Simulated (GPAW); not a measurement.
# free-standing square Fe monolayer, spacing 2.394 A: which magnetic order is lowest, part 2 of 2

A self-consistent run ends on one state, which hangs on the start. Several orders of free-standing square Fe monolayer, spacing 2.394 A are started in GPAW and their energies compared.

GPAW 26.7.0; LDA; plane waves with GPAW's PAW setups, scalar-relativistic.

So far, largest spin moment in the augmentation sphere (μB): step 2 (run 1 (ferro +)) 2.69; step 3 (order 2, typed as antiferro q=(1/2,1/2,0) +-) 2.27.

## Step 4: Start 3: antiferro q=(0,1/2,0) +-

An opposed order shows whether the pairs that it reverses prefer unlike signs.

The cell is doubled to 2 atoms to hold this order. Its mesh is chosen so that both cells sample the same points.

File order3.py:

```python
import json
import numpy as np
from ase import Atoms
from ase.parallel import paropen, parprint
from gpaw import GPAW

atoms = Atoms(['Fe', 'Fe'],
    cell=[[2.394, 0.0, 0.0],
         [0.0, 4.788, 0.0],
         [0.0, 0.0, 14.0]],
    scaled_positions=[[0.0, 0.0, 0.5],
         [0.0, 0.5, 0.5]],
    pbc=True,
    magmoms=[2.8, -2.8])
atoms.calc = GPAW(mode={'name': 'pw', 'ecut': 550},
    xc='LDA',
    kpts={'size': (12, 6, 1), 'gamma': True},
    occupations={'name': 'fermi-dirac', 'width': 0.05},
    convergence={'density': 1e-05, 'energy': 1e-05},
    maxiter=200,
    symmetry={'tolerance': 1e-4},
    txt='order3.txt')
e = atoms.get_potential_energy(force_consistent=True)
res = {'free_energy': e, 'energy_sigma0': atoms.get_potential_energy(), 'fermi_energy': atoms.calc.get_fermi_level()}
res['moments'] = atoms.get_magnetic_moments().tolist()
res['total'] = atoms.get_magnetic_moment()
parprint('site moments (muB):', np.round(res['moments'], 3))
parprint(f"total moment: {res['total']:.3f} muB")
parprint(f'free energy: {e:.6f} eV')
atoms.calc.write('order3.gpw')
with paropen('results.json', 'w') as f:
    json.dump(res, f)
```

On the command line:

```console
OMP_NUM_THREADS=1 python3 order3.py > order3.log
```

Numbers of over 12 decimals in the logs are rounded to 6 here.

Log:

```text
site moments (muB): [ 2.423 -2.423]
total moment: -0.000 muB
free energy: -15.119337 eV

--- order3.txt ---
Input parameters:
  mode=PW(ecut=550),
  convergence={'density': 1e-05, 'energy': 1e-05},
  kpts=MonkhorstPack(size=(12, 6, 1), gamma=True),
  maxiter=200,
  occupations=Occupations(name='fermi-dirac', width=0.05),
  symmetry=Symmetry(tolerance=0.0001),
  xc=XC(name='LDA')

Diagonalizing LCAO Hamiltonian
[...]
|          3 |        -5.228 |     1.000 |        -5.228 |     1.000 |
|          4 |        -4.424 |     1.000 |        -4.424 |     1.000 |
[...]
|         10 |        -1.554 |     0.000 |        -1.554 |     0.000 |
|         11 |        -1.147 |     0.000 |        -1.147 |     0.000 |
|         12 |        -1.089 |     0.000 |        -1.089 |     0.000 |
|         13 |         1.744 |     0.000 |         1.744 |     0.000 |

No gap
No difference between direct/indirect transitions


[key lines of the parts left out:]
Free energy:     -15.119337
Converged in 22 steps
dipole moment: (-11.710020, -11.710042, -0.000140)  # |e|*Ang
Fermi level: -2.581
```

Run time: 38 s. Hardware: 1 MPI rank of AMD EPYC 9R45, shared host; peak memory 0.28 GiB.

Spin moment in the augmentation sphere by atom:

```
atom  spin moment in the augmentation sphere (μB)
 Fe1                                         2.42
 Fe2                                        -2.42
```

Numbers from this step:

```yaml
magnetization: 0 μB
final_state: antiferromagnetic
```

It lies 153 meV a seeded atom over the first start, and its largest moment is 2.42 μB against 2.69 μB.

## Step 5: Run 4 (no spin polarisation)

A run without seeds gives the energy of the state without moments.

File nospin.py:

```python
import json
import numpy as np
from ase import Atoms
from ase.parallel import paropen, parprint
from gpaw import GPAW

atoms = Atoms(['Fe'],
    cell=[[2.394, 0.0, 0.0],
         [0.0, 2.394, 0.0],
         [0.0, 0.0, 14.0]],
    scaled_positions=[[0.0, 0.0, 0.5]],
    pbc=True)
atoms.calc = GPAW(mode={'name': 'pw', 'ecut': 550},
    xc='LDA',
    kpts={'size': (12, 12, 1), 'gamma': True},
    occupations={'name': 'fermi-dirac', 'width': 0.05},
    convergence={'density': 1e-05, 'energy': 1e-05},
    maxiter=200,
    symmetry={'tolerance': 1e-4},
    txt='nospin.txt')
e = atoms.get_potential_energy(force_consistent=True)
res = {'free_energy': e, 'energy_sigma0': atoms.get_potential_energy(), 'fermi_energy': atoms.calc.get_fermi_level()}
parprint(f'free energy: {e:.6f} eV')
atoms.calc.write('nospin.gpw')
with paropen('results.json', 'w') as f:
    json.dump(res, f)
```

On the command line:

```console
OMP_NUM_THREADS=1 python3 nospin.py > nospin.log
```

Log:

```text
free energy: -7.116285 eV

--- nospin.txt ---
Input parameters:
  mode=PW(ecut=550),
  convergence={'density': 1e-05, 'energy': 1e-05},
  kpts=MonkhorstPack(size=(12, 12, 1), gamma=True),
  maxiter=200,
  occupations=Occupations(name='fermi-dirac', width=0.05),
  symmetry=Symmetry(tolerance=0.0001),
  xc=XC(name='LDA')

Diagonalizing LCAO Hamiltonian
Converting LCAO to pw mode
  .-----.
 *|     |
 ||     |
 ||     |
[...]
|------------|---------------|-----------|
|          0 |        -8.277 |     2.000 |
|          1 |        -5.969 |     2.000 |
|          2 |        -4.430 |     2.000 |
|          3 |        -2.783 |     0.000 |
|          4 |        -2.783 |     0.000 |
|          5 |        -2.413 |     0.000 |
|          6 |        -2.384 |     0.000 |
|          7 |         1.772 |     0.000 |
|          8 |         2.820 |     0.000 |

No gap
No difference between direct/indirect transitions


[key lines of the parts left out:]
Free energy:      -7.116285
Converged in 21 steps
dipole moment: (-5.857557, -5.857557, -0.000070)  # |e|*Ang
Fermi level: -3.225
```

The job ended after 6.9 s (1 MPI rank; peak memory 0.16 GiB).

Read from the output:

```yaml
final_state: non-magnetic (no spin polarisation)
```

It lies 596 meV a seeded atom over the first start.

## Step 6: An attempt with other settings

An input with a fault is tried, to see how the program answers.

File run.py:

```python
import json
import numpy as np
from ase import Atoms
from ase.parallel import paropen, parprint
from gpaw import GPAW

atoms = Atoms(['Fe'],
    cell=[[2.394, 0.0, 0.0],
         [0.0, 2.394, 0.0],
         [0.0, 0.0, 14.0]],
    scaled_positions=[[0.0, 0.0, 0.5]],
    pbc=True,
    magmoms=[2.8])
atoms.calc = GPAW(mode={'name': 'pw', 'ecut': 550},
    xc='LDA',
    kpts={'size': (12, 12, 1), 'gamma': True},
    occupations={'name': 'fermi-dirac', 'width': 0.05},
    convergence={'density': 1e-05, 'energy': 1e-05},
    encut=500,
    maxiter=75,
    symmetry={'tolerance': 1e-4},
    txt='run.txt')
e = atoms.get_potential_energy(force_consistent=True)
res = {'free_energy': e, 'energy_sigma0': atoms.get_potential_energy(), 'fermi_energy': atoms.calc.get_fermi_level()}
res['moments'] = atoms.get_magnetic_moments().tolist()
res['total'] = atoms.get_magnetic_moment()
parprint('site moments (muB):', np.round(res['moments'], 3))
parprint(f"total moment: {res['total']:.3f} muB")
parprint(f'free energy: {e:.6f} eV')
atoms.calc.write('run.gpw')
with paropen('results.json', 'w') as f:
    json.dump(res, f)
```

On the command line:

```console
OMP_NUM_THREADS=1 python3 run.py > run.log
```

Log:

```text
TypeError: GPAW() got an unexpected keyword argument 'encut'
```

The job ended after 1.1 s (1 MPI rank; peak memory 0.1 GiB).

The program refused the input before any cycle.

The program's message: “TypeError: GPAW() got an unexpected keyword argument 'encut'”

The fault put into the input: a keyword of another program.

The cutoff belongs in the mode.

## Step 7: Ranking

These are free energies at a smearing of 0.05 eV, so its entropy term is in the differences. They are divided by the number of seeded atoms, so that cells of unlike size compare. Wavevectors q in the names are fractions of the reciprocal vectors of the first run's cell.

Orders:

```
                     start        final state  typed order kept  energy over the lowest (meV a seeded atom)  largest site moment (μB)  net moment (μB a primitive cell)  mesh matched  CPU time (s)
                   ferro +      ferromagnetic               yes                                           0                     2.691                             2.844           yes         11.57
antiferro q=(1/2,1/2,0) +-  antiferromagnetic               yes                                       317.9                     2.269                           1.43e-4           yes         70.98
  antiferro q=(0,1/2,0) +-  antiferromagnetic               yes                                       152.9                     2.423                                 0           yes         37.83
      no spin polarisation       non-magnetic                 -                                       596.3                         0                                 0           yes          6.84
```

## Step 8: Summary of results

```yaml
lowest_state_found: ferromagnetic (typed ferro +)
largest_site_moment: 2.69 μB
next_state: antiferromagnetic, 153 meV a seeded atom higher
energy_gained_by_spin_polarisation: 596 meV a seeded atom
```

The lowest state found is ferromagnetic, reached from the start ferro +, with moments up to 2.69 μB. The next state costs 153 meV a seeded atom. This is the lowest of 4 finished starts, no proof of the ground state.

[Logs and program files are shortened in this print: banners, set-up blocks, solver, clock and traceback lines can be left out without a mark of their own.]

[Logs are printed without paths, hosts, clocks, repeated set-up lines and the standing remarks that a program may print on its own settings, such as how far it seeks lower states.]

[Hosts, paths, dates, database ids (printed as entryN), source tags and the programs' standing remarks are cut or masked in the printed files.]

[Where a cell is said to come from a database of computed structures, the database is the Materials Project.]
